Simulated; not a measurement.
# The stack of Ta2CS2 MXene under 2H-WSSe, shifted by two thirds of the diagonal under a gate, part 2 of 4

How does the stack of Ta2CS2 MXene under 2H-WSSe, shifted by two thirds of the diagonal take up charge from its gate?

Plane-wave DFT, LDA, built-in PAW.

So far. Step 2 (Relaxation): The lattice constant a goes from 3.238 to 3.213 Å.

## (3) Gated layer, added electrons 0, start network

The slab is cut off from its images along the normal. A charged sheet stands for each gate, the layer takes the opposite charge, and a barrier ahead of the sheet keeps electrons from leaking to it. The uncharged case sets the zero; a dense mesh is needed because few carriers fill a small part of the zone.

The cell differs from the one that the last finished run ended in (c 56.571 → 54.483 Å).

Input file input.yaml:

```yaml
crystal:
  lattice:
    - [3.2134752837, 0.0, 0.0]
    - [-1.6067376419, 2.7829512301, 0.0]
    - [0.0, 0.0, 54.4826074293]
  atoms:
    - { symbol: S, position: [0.3333333333, 0.6666666667, 0.3927859001] }
    - { symbol: Ta, position: [0.6666666667, 0.3333333333, 0.4225265367] }
    - { symbol: C, position: [0.0, 0.0, 0.4440421312] }
    - { symbol: Ta, position: [0.3333333333, 0.6666666667, 0.4656466075] }
    - { symbol: S, position: [0.6666666667, 0.3333333333, 0.4953775966] }
    - { symbol: Se, position: [0.0, 0.0, 0.5483858248] }
    - { symbol: W, position: [0.6666666667, 0.3333333333, 0.5793886722] }
    - { symbol: S, position: [0.0, 0.0, 0.6072140999] }
  periodic: [true, true, false]
  symmetry: { detect: true }
kpoints:
  mp_grid: { grid: [36, 36, 1] }
  band_path:
    path: [[0, 0, 0], [0.5, 0, 0], [0.33333333, 0.33333333, 0], [0, 0, 0]]
    npoints: 16
hamiltonian:
  xc: lda
scf:
  occupations: { method: fermi_dirac, width: 0.05 }
  convergence: { dr2_threshold: 1.0e-10 }
output:
  forces: true
  eigenvalues: true
  dos: { projected: true, e_range: [-3, 3], de: 0.01 }
  write_potential: true
  write_density: true
  volumetric_format: npy
  elf: true
external_charges:
  - { charge: 0, barrier: 10, axis: 3, height: 36.083, sigma: 0.25 }
```

The run is started by

```
> dft run input.yaml --threads 4 --pin off --max-ram 12288MiB --backend cpu --events-out ev --progress --plain --runs-dir out
```

Numbers of over 12 decimals in the logs are rounded to 6 here.

Log:

```text
[...]
Crystal: 8 atoms, lattice volume = 487.235 Å³
Basis set: ecut = 420 eV, 9663 PW (Γ)
Bands: 47, of which v1, the nominal top of the filled ones, is band 39 counted from 1 (38 counted from 0)
Symmetry: 6 space group operations
[...]
k-points: 127 of 1296 (time reversal used)
[...]
SCF iter   1: F=—  HF=-37737.235078 eV  |F-HF|=—  |Δ(HF+E_count)|=         —  Δρ=5.28e-3  dr2=5.22e-1  ethr=1.77e-3  ⟨swp⟩=15.3  Hψ=45101  notcnv=0  defer=27
[...]
SCF iter  13: F=-37737.174147 eV  HF=-37737.174147 eV  |F-HF|=1.46e-10  |Δ(HF+E_count)|=  2.69e-10  Δρ=7.58e-8  dr2=2.37e-11  ethr=1.00e-12  ⟨swp⟩=28.0  Hψ=62107  notcnv=0
SCF 1 converged in 13 iterations: F = -37737.174147 eV  dr2 = 2.37e-11
[...]
NSCF: frozen V_eff on 49 k-points
[...]
SCF converged after 13 iterations
Free energy (F): -37737.174147 eV
[...]
Internal energy: -37737.163841 eV  (E = F + TS)
E sigma→0 (E₀):  -37737.168994 eV
Entropy (-TS):   -0.010306 eV (-1.288 meV/atom)
Fermi energy:    -5.691704 eV
[...]
--- Forces (eV/Å), atoms and charges each counted from 1 ---
  atom   1  S     -0.00000000     0.00000000    -0.01678783
  atom   2  Ta    -0.00000000    -0.00000000     0.01495441
  atom   3  C     -0.00000000     0.00000000     0.00448974
  atom   4  Ta     0.00000000     0.00000000    -0.01636391
  atom   5  S      0.00000000     0.00000000     0.01142083
  atom   6  Se    -0.00000000    -0.00000000     0.00301708
  atom   7  W      0.00000000     0.00000000    -0.00242067
  atom   8  S      0.00000000     0.00000000    -0.01708735
  external charge   1     0.00000000     0.00000000     0.01929627
  max |Σ_I F_I| component, the external charges' with the atoms': 5.19e-4 eV/Å
--- Band table (eV; the first three rows and the last of 127) ---
  k-point 0: bands = [... 35 lower, -6.4287, -6.4287, -6.0115, -5.8173, -5.8173, -5.5808, -3.8301, -3.8301, ... 4 higher]
  k-point 1: bands = [... 35 lower, -6.5332, -6.5152, -6.0514, -5.8124, -5.7416, -5.5086, -3.8344, -3.8115, ... 4 higher]
  k-point 2: bands = [... 35 lower, -6.7792, -6.6967, -6.1210, -5.8377, -5.5929, -5.3558, -3.8468, -3.7516, ... 4 higher]
  k-point 126: bands = [... 35 lower, -8.8447, -8.1831, -5.8964, -4.7907, -4.7848, -4.7491, -4.1330, -2.8043, ... 4 higher]
```

Run time: 3.1 min. Hardware: 4 threads of Arm Neoverse V1, shared host; peak memory 2.2 GiB.

Numbers from this step:

```
energy at zero smearing                                                             : -37737.1690 eV
potential beyond the upper barrier and gate, less the barrier, from the Fermi level : 5.790 eV
```

Running mean over a fixed 2.8 Å (it still follows the layers) of the planar mean; beyond a gate it holds the 10 eV model barrier. The electron's electrostatic potential energy less the Fermi level by z:

```tsv
z (Å)	electron's electrostatic potential energy less the Fermi level (eV)
4	5.59
5	5.59
6	5.59
7	5.59
8	5.59
9	5.59
10	5.59
11	5.59
12	5.59
13	5.59
14	5.59
15	5.59
16	5.59
17	5.59
18	5.58
19	5.37
20	2.36
21	-2.29
22	-9.28
23	-11.4
24	-13.3
25	-11.8
26	-10.7
27	-4.91
28	-1.16
29	-0.720
30	-5.19
31	-9.83
32	-10.5
33	-5.96
34	0.133
35	5.87
36	10.5
37	14.1
38	15.8
39	15.8
40	15.8
41	15.8
42	15.8
43	15.8
44	15.8
45	15.8
46	15.8
47	15.8
48	15.8
49	15.8
50	15.8
```

The density of states has structure finer than the step of the table below, so its rows give means over 0.2 eV, whole bins alone (the curve runs from -3 to 2 eV). Peaks (eV: height): -2.73: 9.83, -2.53: 8.72, -2.38: 9.61, -2.16: 9.77, -1.93: 6.37, -0.91: 7.67, 1.85: 8.46.

The density of states by energy, zero at the Fermi level; means over each step:

```tsv
energy (eV)	density of states (states/eV a cell)
-2.8	6.58
-2.6	6.30
-2.4	6.76
-2.2	6.96
-2.0	5.43
-1.8	4.36
-1.6	4.04
-1.4	3.07
-1.2	3.54
-1.0	3.96
-0.8	4.35
-0.6	3.44
-0.4	2.18
-0.2	1.41
0.0	1.08
0.2	1.66
0.4	1.40
0.6	1.30
0.8	1.22
1.0	1.28
1.2	1.24
1.4	1.29
1.6	2.81
1.8	4.53
```

Projected DOS per atom over height of the atomic layer and energy from the Fermi level. Layers: S Ta C Ta S Se W S from below.

Ten even steps from '_' (0.00 states/eV) to '@' (1.95 states/eV), each cell a mean:
```
__##..##__..==__
__==..==__..--__
__::__::________
__::__::________
__::__::________
__::__::________
__::__::________
..::__::..______
....__....______
__..__..____..__
__..__..____==..
..::__::....**::
....__....::@@==
....__....::==::
::......::--::::
::......::--::..
::..__..::++====
::..__..::##++==
++::__::==##==++
@@==..--##--::--
**::..--%%::----
++::..::++::====
```
Columns: height of the atomic layer (Å) from 21.4 to 33.1 (not evenly spaced); rows upwards: energy from the Fermi level (eV) from -2.98 to 1.97.

The electronic bands at the labelled points (eV, zero at the Fermi level):

```tsv
point	band 36	band 37	band 38	band 39	band 40	band 41	band 42	band 43
Γ	-0.74	-0.74	-0.32	-0.13	-0.13	0.11	1.86	1.86
halfway	-1.84	-1.64	-1.51	-0.99	0.97	1.23	1.82	2.12
M	-2.12	-1.53	-1.14	-1.07	1.58	2.54	2.64	2.86
halfway	-2.76	-2.29	-0.78	-0.56	1.94	2.20	2.27	2.44
K	-3.15	-2.49	-0.20	0.90	0.91	0.94	1.56	2.89
halfway	-2.19	-1.58	-0.89	-0.42	-0.20	1.65	2.18	2.46
Γ	-0.74	-0.74	-0.32	-0.13	-0.13	0.11	1.86	1.86
```

Valence density in the ca plane at fractional y = 0.333, with atoms of Ta and S and W within 0.2 Å of it. It is the smooth field of the valence electrons, not physical close to the nuclei.

Values in e/Å³, 5 rows by 16 columns, each cell a mean:
```
0.1 0.3 2.1 1.1 0.3 0.4 0.9 0.5 0.1 0.2 0.9 2.6 0.4 0.1 0.0 0.0
0.1 0.4 3.8 2.3 0.2 0.4 0.7 0.8 0.1 0.1 2.0 4.7 0.7 0.1 0.0 0.0
0.1 0.3 2.3 1.2 0.3 0.4 0.9 0.5 0.1 0.2 1.0 2.7 0.4 0.1 0.0 0.0
0.3 0.5 0.3 0.4 0.5 0.5 0.3 0.1 0.1 0.5 0.4 0.4 0.5 0.2 0.0 0.0
0.3 0.5 0.3 0.4 0.6 0.5 0.3 0.1 0.1 0.5 0.4 0.3 0.5 0.3 0.0 0.0
```
Columns run along c (16.0 Å, from fractional 0.38 to 0.67 of the cell), rows up along a (3.2 Å). Atoms in or near the plane, at fractional coordinates: Ta at (0.42, 0.67), S at (0.50, 0.67), W at (0.58, 0.67).

Electrostatic potential energy in the ca plane at fractional y = 0.333, with atoms of Ta and S and W within 0.2 Å of it. With pseudopotentials it is smooth inside the atoms' cores, unlike the true potential.

Ten even steps from '0' (-46 eV) to '9' (0 eV), each cell a mean:
```
99999999999999999999886322578877875457999988
99999999999999999999873000168888850004899999
99999999999999999999872000058888830212899999
99999999999999999999873000268888851015899999
99999999999999999999886423578877776568999988
99999999999999999988788777887655688899999876
99999999999999999987778888887644578999999865
99999999999999999988788777787765688889999876
```
Columns run along c (16.0 Å, from fractional 0.26 to 0.55 of the cell; values clipped at the 3rd and 97th percentile), rows up along a (3.2 Å). Atoms in or near the plane, at fractional coordinates: Ta at (0.42, 0.67), S at (0.50, 0.67).

ELF in the ca plane at fractional y = 0.333, with atoms of Ta and S and W within 0.2 Å of it. It is the smooth field of the valence electrons, not physical close to the nuclei.

Values, 5 rows by 16 columns, each cell a mean:
```
0.00 0.00 0.00 0.00 0.07 0.33 0.34 0.56 0.33 0.24 0.49 0.76 0.64 0.16 0.42 0.41
0.00 0.00 0.00 0.00 0.01 0.09 0.30 0.42 0.40 0.24 0.60 0.30 0.82 0.07 0.20 0.49
0.00 0.00 0.00 0.00 0.08 0.33 0.34 0.57 0.33 0.24 0.50 0.75 0.65 0.15 0.40 0.41
0.00 0.00 0.00 0.02 0.33 0.71 0.61 0.24 0.53 0.28 0.24 0.45 0.18 0.45 0.68 0.40
0.00 0.00 0.00 0.02 0.34 0.73 0.63 0.24 0.54 0.28 0.23 0.43 0.17 0.46 0.68 0.41
```
Columns run along c (16.0 Å, from fractional 0.29 to 0.58 of the cell), rows up along a (3.2 Å). Atoms in or near the plane, at fractional coordinates: Ta at (0.42, 0.67), S at (0.50, 0.67), W at (0.58, 0.67).

There is no gap.

## (4) Gated layer, added electrons 1×10¹³ per cm², start atoms

Edit input.yaml of step 3 so:

```diff
@@ -16,7 +16,5 @@
   symmetry: { detect: true }
+total_charge: -0.008943
 kpoints:
   mp_grid: { grid: [36, 36, 1] }
-  band_path:
-    path: [[0, 0, 0], [0.5, 0, 0], [0.33333333, 0.33333333, 0], [0, 0, 0]]
-    npoints: 16
 hamiltonian:
@@ -29,3 +27,2 @@
   eigenvalues: true
-  dos: { projected: true, e_range: [-3, 3], de: 0.01 }
   write_potential: true
@@ -33,4 +30,4 @@
   volumetric_format: npy
-  elf: true
 external_charges:
   - { charge: 0, barrier: 10, axis: 3, height: 36.083, sigma: 0.25 }
+  - { charge: 0.008943, axis: 3, height: 37.583, sigma: 0.42 }
```

Log:

```text
[...]
Crystal: 8 atoms, lattice volume = 487.235 Å³
Basis set: ecut = 420 eV, 9663 PW (Γ)
Bands: 48, of which v1, the nominal top of the filled ones, is band 39 counted from 1 (38 counted from 0)
Symmetry: 6 space group operations
[...]
k-points: 127 of 1296 (time reversal used)
[...]
SCF iter   1: F=—  HF=-37740.344584 eV  |F-HF|=—  |Δ(HF+E_count)|=         —  Δρ=3.89e-2  dr2=1.64e1  ethr=3.10e-3  ⟨swp⟩=15.8  Hψ=45647  notcnv=0  defer=7
[...]
SCF iter  16: F=-37737.222926 eV  HF=-37737.222926 eV  |F-HF|=6.98e-10  |Δ(HF+E_count)|=  2.11e-10  Δρ=2.54e-8  dr2=1.41e-11  ethr=1.00e-12  ⟨swp⟩=28.6  Hψ=60433  notcnv=0
SCF 1 converged in 16 iterations: F = -37737.222926 eV  dr2 = 1.41e-11
[...]
SCF converged after 16 iterations
Free energy (F): -37737.222926 eV
[...]
Internal energy: -37737.212938 eV  (E = F + TS)
E sigma→0 (E₀):  -37737.217932 eV
Entropy (-TS):   -0.009987 eV (-1.248 meV/atom)
Fermi energy:    -5.332405 eV
[...]
--- Forces (eV/Å), atoms and charges each counted from 1 ---
  atom   1  S     -0.00000000    -0.00000000    -0.01699947
  atom   2  Ta    -0.00000000    -0.00000000     0.02225609
  atom   3  C     -0.00000000    -0.00000000     0.00628693
  atom   4  Ta     0.00000000     0.00000000    -0.02813583
  atom   5  S      0.00000000     0.00000000     0.01254960
  atom   6  Se     0.00000000     0.00000000    -0.00751737
  atom   7  W     -0.00000000    -0.00000000     0.01066796
  atom   8  S      0.00000000     0.00000000    -0.01857209
  external charge   1     0.00000000     0.00000000     0.02079441
  external charge   2     0.00000000     0.00000000    -0.00080864
  max |Σ_I F_I| component, the external charges' with the atoms': 5.22e-4 eV/Å
--- Band table (eV; the first three rows and the last of 127) ---
  k-point 0: bands = [... 35 lower, -6.0726, -6.0726, -5.7083, -5.4627, -5.4627, -5.2604, -3.4742, -3.4742, ... 5 higher]
  k-point 1: bands = [... 35 lower, -6.1775, -6.1593, -5.7355, -5.4859, -5.3868, -5.1728, -3.4785, -3.4556, ... 5 higher]
  k-point 2: bands = [... 35 lower, -6.4263, -6.3410, -5.7912, -5.5357, -5.2380, -5.0096, -3.4911, -3.3957, ... 5 higher]
  k-point 126: bands = [... 35 lower, -8.5378, -7.9081, -5.6148, -4.4361, -4.4311, -4.3928, -3.8509, -2.5257, ... 5 higher]
```

Elapsed: 3.1 min, on 4 threads; peak memory 2.2 GiB; 12 min of CPU time.

This step gave:

```
energy at zero smearing                                                             : -37737.2179 eV
potential beyond the upper barrier and gate, less the barrier, from the Fermi level : 5.072 eV
```

Against the uncharged case this takes +0.72 V.

## (5) Gated layer, added electrons -1×10¹³ per cm², start atoms

Edit input.yaml of step 4 so:

```diff
@@ -16,3 +16,3 @@
   symmetry: { detect: true }
-total_charge: -0.008943
+total_charge: 0.008943
 kpoints:
@@ -32,2 +32,2 @@
   - { charge: 0, barrier: 10, axis: 3, height: 36.083, sigma: 0.25 }
-  - { charge: 0.008943, axis: 3, height: 37.583, sigma: 0.42 }
+  - { charge: -0.008943, axis: 3, height: 37.583, sigma: 0.42 }
```

Log:

```text
[...]
Crystal: 8 atoms, lattice volume = 487.235 Å³
Basis set: ecut = 420 eV, 9663 PW (Γ)
Bands: 47, of which v1, the nominal top of the filled ones, is band 39 counted from 1 (38 counted from 0)
Symmetry: 6 space group operations
[...]
k-points: 127 of 1296 (time reversal used)
[...]
--- Band table (eV; the first three rows and the last of 127) ---
  k-point 0: bands = [... 35 lower, -6.7732, -6.7732, -6.3204, -6.1611, -6.1611, -5.8960, -4.1746, -4.1746, ... 4 higher]
  k-point 1: bands = [... 35 lower, -6.8775, -6.8597, -6.3719, -6.1329, -6.0854, -5.8355, -4.1788, -4.1560, ... 4 higher]
  k-point 2: bands = [... 35 lower, -7.1208, -7.0411, -6.4504, -6.1393, -5.9368, -5.6925, -4.1911, -4.0960, ... 4 higher]
  k-point 126: bands = [... 35 lower, -9.1528, -8.4685, -6.1897, -5.1344, -5.1278, -5.0937, -4.4274, -3.0938, ... 4 higher]
[key lines of the parts left out:]
SCF converged after 13 iterations
Free energy (F): -37737.119448 eV
Fermi energy:    -6.038438 eV
```

The job ended after 2.8 min (4 threads; peak memory 2.2 GiB; 11 min of CPU time).

Against the uncharged case this takes -0.69 V.

## (6) Gated layer, added electrons 3×10¹³ per cm², start atoms

Edit input.yaml of step 5 so:

```diff
@@ -16,3 +16,3 @@
   symmetry: { detect: true }
-total_charge: 0.008943
+total_charge: -0.026829
 kpoints:
@@ -32,2 +32,2 @@
   - { charge: 0, barrier: 10, axis: 3, height: 36.083, sigma: 0.25 }
-  - { charge: -0.008943, axis: 3, height: 37.583, sigma: 0.42 }
+  - { charge: 0.026829, axis: 3, height: 37.583, sigma: 0.42 }
```

Log:

```text
[...]
Crystal: 8 atoms, lattice volume = 487.235 Å³
Basis set: ecut = 420 eV, 9663 PW (Γ)
Bands: 48, of which v1, the nominal top of the filled ones, is band 39 counted from 1 (38 counted from 0)
Symmetry: 6 space group operations
[...]
k-points: 127 of 1296 (time reversal used)
[...]
--- Band table (eV; the first three rows and the last of 127) ---
  k-point 0: bands = [... 35 lower, -5.3390, -5.3390, -5.1294, -4.7331, -4.7331, -4.5940, -2.7409, -2.7409, ... 5 higher]
  k-point 1: bands = [... 35 lower, -5.4450, -5.4261, -5.1396, -4.8041, -4.6568, -4.4749, -2.7454, -2.7223, ... 5 higher]
  k-point 2: bands = [... 35 lower, -5.6983, -5.6082, -5.1669, -4.8981, -4.5075, -4.2960, -2.7584, -2.6624, ... 5 higher]
  k-point 126: bands = [... 35 lower, -7.9182, -7.3805, -5.0778, -3.7064, -3.7040, -3.6587, -3.3141, -1.9934, ... 5 higher]
[key lines of the parts left out:]
SCF converged after 14 iterations
Free energy (F): -37737.301996 eV
Fermi energy:    -4.591196 eV
```

Run time: 3 min. Hardware: 4 threads; peak memory 2.2 GiB.

Against the uncharged case this takes +2.20 V.

## (7) Gated layer, added electrons -3×10¹³ per cm², start atoms

Edit input.yaml of step 6 so:

```diff
@@ -16,3 +16,3 @@
   symmetry: { detect: true }
-total_charge: -0.026829
+total_charge: 0.026829
 kpoints:
@@ -32,2 +32,2 @@
   - { charge: 0, barrier: 10, axis: 3, height: 36.083, sigma: 0.25 }
-  - { charge: 0.026829, axis: 3, height: 37.583, sigma: 0.42 }
+  - { charge: -0.026829, axis: 3, height: 37.583, sigma: 0.42 }
```

Log:

```text
[...]
Crystal: 8 atoms, lattice volume = 487.235 Å³
Basis set: ecut = 420 eV, 9663 PW (Γ)
Bands: 47, of which v1, the nominal top of the filled ones, is band 39 counted from 1 (38 counted from 0)
Symmetry: 6 space group operations
[...]
k-points: 127 of 1296 (time reversal used)
[...]
--- Band table (eV; the first three rows and the last of 127) ---
  k-point 0: bands = [... 35 lower, -7.4396, -7.4396, -6.9447, -6.8270, -6.8270, -6.5228, -4.8409, -4.8409, ... 4 higher]
  k-point 1: bands = [... 35 lower, -7.5437, -7.5260, -7.0130, -6.7675, -6.7514, -6.4767, -4.8452, -4.8223, ... 4 higher]
  k-point 2: bands = [... 35 lower, -7.7820, -7.7074, -7.1007, -6.7495, -6.6028, -6.3487, -4.8574, -4.7624, ... 4 higher]
  k-point 126: bands = [... 35 lower, -9.7751, -9.0611, -6.8005, -5.7999, -5.7926, -5.7603, -5.0416, -3.6950, ... 4 higher]
[key lines of the parts left out:]
SCF converged after 13 iterations
Free energy (F): -37736.993026 eV
Fermi energy:    -6.706598 eV
```

The job ended after 2.9 min (4 threads; peak memory 2.2 GiB).

Against the uncharged case this takes -2.03 V.

## (8) Gated layer, added electrons 10×10¹³ per cm²

Edit input.yaml of step 7 so:

```diff
@@ -16,5 +16,8 @@
   symmetry: { detect: true }
-total_charge: 0.026829
+total_charge: -0.089429
 kpoints:
   mp_grid: { grid: [36, 36, 1] }
+  band_path:
+    path: [[0, 0, 0], [0.5, 0, 0], [0.33333333, 0.33333333, 0], [0, 0, 0]]
+    npoints: 16
 hamiltonian:
@@ -27,2 +30,3 @@
   eigenvalues: true
+  dos: { projected: true, e_range: [-3, 3], de: 0.01 }
   write_potential: true
@@ -30,4 +34,5 @@
   volumetric_format: npy
+  elf: true
 external_charges:
   - { charge: 0, barrier: 10, axis: 3, height: 36.083, sigma: 0.25 }
-  - { charge: -0.026829, axis: 3, height: 37.583, sigma: 0.42 }
+  - { charge: 0.089429, axis: 3, height: 37.583, sigma: 0.42 }
```

Log:

```text
[...]
Crystal: 8 atoms, lattice volume = 487.235 Å³
Basis set: ecut = 420 eV, 9663 PW (Γ)
Bands: 48, of which v1, the nominal top of the filled ones, is band 39 counted from 1 (38 counted from 0)
Symmetry: 6 space group operations
[...]
k-points: 127 of 1296 (time reversal used)
[...]
--- Band table (eV; the first three rows and the last of 127) ---
  k-point 0: bands = [... 35 lower, -3.2404, -2.7770, -2.7770, -2.1863, -2.1863, -2.1434, -0.3182, -0.3182, ... 5 higher]
  k-point 1: bands = [... 35 lower, -3.2442, -2.8840, -2.8654, -2.3115, -2.1086, -1.9732, -0.3430, -0.3003, ... 5 higher]
  k-point 2: bands = [... 35 lower, -3.2745, -3.1298, -3.0488, -2.4262, -1.9577, -1.7798, -0.4086, -0.2572, ... 5 higher]
  k-point 126: bands = [... 35 lower, -5.5978, -5.4894, -3.2940, -1.5381, -1.1713, -1.1562, -1.0943, -0.2342, ... 5 higher]
[key lines of the parts left out:]
SCF converged after 17 iterations
Free energy (F): -37737.381160 eV
Fermi energy:    -2.004209 eV
```

Wall time 3.7 min (4 threads); peak memory 2.2 GiB.

Against the uncharged case this takes +7.37 V.

## (9) Gated layer, added electrons -10×10¹³ per cm²

Edit input.yaml of step 8 so:

```diff
@@ -16,3 +16,3 @@
   symmetry: { detect: true }
-total_charge: -0.089429
+total_charge: 0.089429
 kpoints:
@@ -37,2 +37,2 @@
   - { charge: 0, barrier: 10, axis: 3, height: 36.083, sigma: 0.25 }
-  - { charge: 0.089429, axis: 3, height: 37.583, sigma: 0.42 }
+  - { charge: -0.089429, axis: 3, height: 37.583, sigma: 0.42 }
```

Log:

```text
[...]
Crystal: 8 atoms, lattice volume = 487.235 Å³
Basis set: ecut = 420 eV, 9663 PW (Γ)
Bands: 47, of which v1, the nominal top of the filled ones, is band 39 counted from 1 (38 counted from 0)
Symmetry: 6 space group operations
[...]
k-points: 127 of 1296 (time reversal used)
[...]
--- Band table (eV; the first three rows and the last of 127) ---
  k-point 0: bands = [... 35 lower, -9.7267, -9.7267, -9.1608, -9.1141, -9.1141, -8.7308, -7.1279, -7.1279, ... 4 higher]
  k-point 1: bands = [... 35 lower, -9.8305, -9.8131, -9.2648, -9.0385, -8.9952, -8.7085, -7.1322, -7.1094, ... 4 higher]
  k-point 2: bands = [... 35 lower, -10.0520, -9.9944, -9.3633, -8.9299, -8.8899, -8.6168, -7.1443, -7.0494, ... 4 higher]
  k-point 126: bands = [... 35 lower, -11.9920, -11.2135, -9.0225, -8.0860, -8.0779, -8.0474, -7.2787, -5.9057, ... 4 higher]
[key lines of the parts left out:]
SCF converged after 12 iterations
Free energy (F): -37736.377717 eV
Fermi energy:    -8.992958 eV
```

Run time: 3.3 min. Hardware: 4 threads; peak memory 2.2 GiB.

Against the uncharged case this takes -6.60 V.

[end of part 2 of 4]

[Logs are printed without paths, hosts, clocks, repeated set-up lines and the standing remarks that a program may print on its own settings, such as how far it seeks lower states.]

[Hosts, paths, dates, database ids (printed as entryN), source tags and the programs' standing remarks are cut or masked in the printed files.]

[Maps of the electrostatic potential energy from the program leave out the sawtooth potential of an applied field or a dipole correction, so their vacuum need not be flat; planar profiles and work functions include it.]
